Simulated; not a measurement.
**What do other settings change for Σ7 (111) twist boundary in Au (42 atoms)?**

The cell holds 42 atoms: 42 Au. Its edges and angles: a = 7.629 Å, b = 7.629 Å, c = 14.291 Å, α = 90.0°, β = 90.0°, γ = 60.0°. It derives from Au (fcc). Fcc Au (a = 4.078 Å); two grains turned against each other by 81.79 deg about [111]; 1 x 1 coincidence cells, 1 lattice periods a grain, two boundaries a cell, upper grain shifted by [0.341, 0.386] of the boundary cell and opened by 0.3 Å, one atom of each pair nearer than 2.163 Å removed; annealed from 300 K for 3 ps and minimised with a classical potential (one cell length free). Regions: lower grain, 21 atoms (21 Au); upper grain, 21 atoms (21 Au).

Geometry: as built.

Reference run: Kohn-Sham DFT, PBE, PAW (set soft_2), plane waves, cutoff 420 eV, k-mesh 3×3×1, cold smearing of 0.15 eV.

```
r.m.s. force component                           : 0.08912 eV/Å
pressure                                         : 9.579 GPa
spacing of highest filled and lowest empty level : 0.0055 eV
SCF cycles                                       : 7
time                                             : 2.4 min on 4 threads of Arm Neoverse V2, shared host
```

**Question.** The same geometry is run again with each of these changes. How far do the results move, and how long does each run take?
- functional r2SCAN (500 eV)
- own harder PAW set (617 eV)
- cutoff 200 eV
- support functions medium

Each row is set against the plane-wave reference (Kohn-Sham DFT, PBE, PAW (set soft_2), plane waves; r.m.s. force component 0.0891 eV/Å). Energies are set beside the reference only for runs with its functional, potentials and electron count. The program adds a Pulay correction for the finite basis to its stress, so pressure follows the cutoff otherwise than in a code without one. Times are for 4 threads of Arm Neoverse V2, shared host. The reference's time includes the DOS and grids, which some other runs skip.

```csv
run,"Δ force, r.m.s. (meV/Å)",share of r.m.s. force (%),Δ energy (meV/atom),Δ pressure (GPa),cycles,time,host memory (GiB)
reference,-,-,-,-,7,2.4 min,4.8
functional r2SCAN (500 eV),5.00,5.61,-,-3.80,9,4 min,5.4
own harder PAW set (617 eV),0.181,0.203,-,0.065,10,4.5 min,4.3
cutoff 200 eV,307,345,9653,5.11,9,60 s,2.8
support functions medium,0.719,0.807,-1.49,0.0237,26,5.5 min,2.3
```

Among the changes of functional, dispersion, potentials or spin set against this reference, functional r2SCAN (500 eV) moves the forces most, by 5.0 meV/Å r.m.s. (5.6 %). Among numerical settings the force difference runs from 0.72 meV/Å (support functions medium) to 307 meV/Å (cutoff 200 eV). At 42 atoms the run with support functions medium takes roughly 2.3 times the time of plane waves (whose run also made extra analyses, so the like-for-like ratio is larger), in 26 SCF cycles against 7. Differences between support functions and plane waves include what basis error the plane-wave run still has. 

[Logs are printed without paths, hosts, clocks, repeated set-up lines and the standing remarks that a program may print on its own settings, such as how far it seeks lower states.]

[Hosts, paths, dates, database ids (printed as entryN), source tags and the programs' standing remarks are cut or masked in the printed files.]
